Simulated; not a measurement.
Computed results, one entry a study.

## A ladder of settings on random alloy of the bcc Mo-W line, x = 0.5 (54 atoms)

The cell holds 54 atoms: 27 Mo and 27 W. Its edges and angles: a = 9.518 Å, b = 9.518 Å, c = 9.518 Å, α = 90.0°, β = 90.0°, γ = 90.0°. It derives from Mo (bcc Mo-W) and W, repeated 3×3×3. bcc Mo-W: 54 atoms, 27 of 54 Mo sites given to W at random, cell and internal coordinates interpolated linearly between the end members (Vegard's rule); not relaxed, displaced by a Gaussian of 0.02 A. Lattice constants are starting values near those of PBE.

| Item | Value |
| --- | --- |
| method | Kohn-Sham DFT, PBE, PAW (set soft_2), plane waves (and 3 further levels or steps) |
| program | unnamed code |
| settings of one run | cutoff 420 eV, 2×2×2 k-mesh, Fermi-Dirac occupations, smearing width 0.1 eV, threads 4, repeats 1×1×1, PAW set soft 2 |
| cost | 6 runs, 17 min in all on 4 threads of Arm Neoverse V1, shared host (the runs of this entry) |
| notes | 85 levels are partly filled, by over 2 % (on the run’s k-points), as in a metal. The geometry was built by rule, was displaced at random and isn’t relaxed at this level: its force components are 0.32 eV/Å r.m.s. The host structure and its lattice constant were typed by rule, without a check against the phase diagram. The levels lack spin–orbit coupling, which is large for the heavy elements here. |
| free energy per atom | -7670.4389 eV/atom |
| density | 14.55 g/cm³ |
| pressure | 0.08313 GPa |
| r.m.s. force component | 0.3157 eV/Å |
| wall time of the 6 DFT runs | 17 min |

No finished run tests a higher cutoff or a denser k-mesh on its own, so convergence there is open, and in a cell without a clear gap sampling can be the largest error. Of the numerical variants, support functions low (0.30 %) stays within 1 % of the reference; cutoff 250 eV (5.5 %) lies over 1 %. Among the changes of functional, dispersion, potentials or spin set against this reference, rPW86 exchange with PBE correlation+rVV10 moves the forces most, by 35 meV/Å r.m.s. (11 %).

[Hosts, paths, dates, database ids (printed as entryN), source tags and the programs' standing remarks are cut or masked in the printed files.]
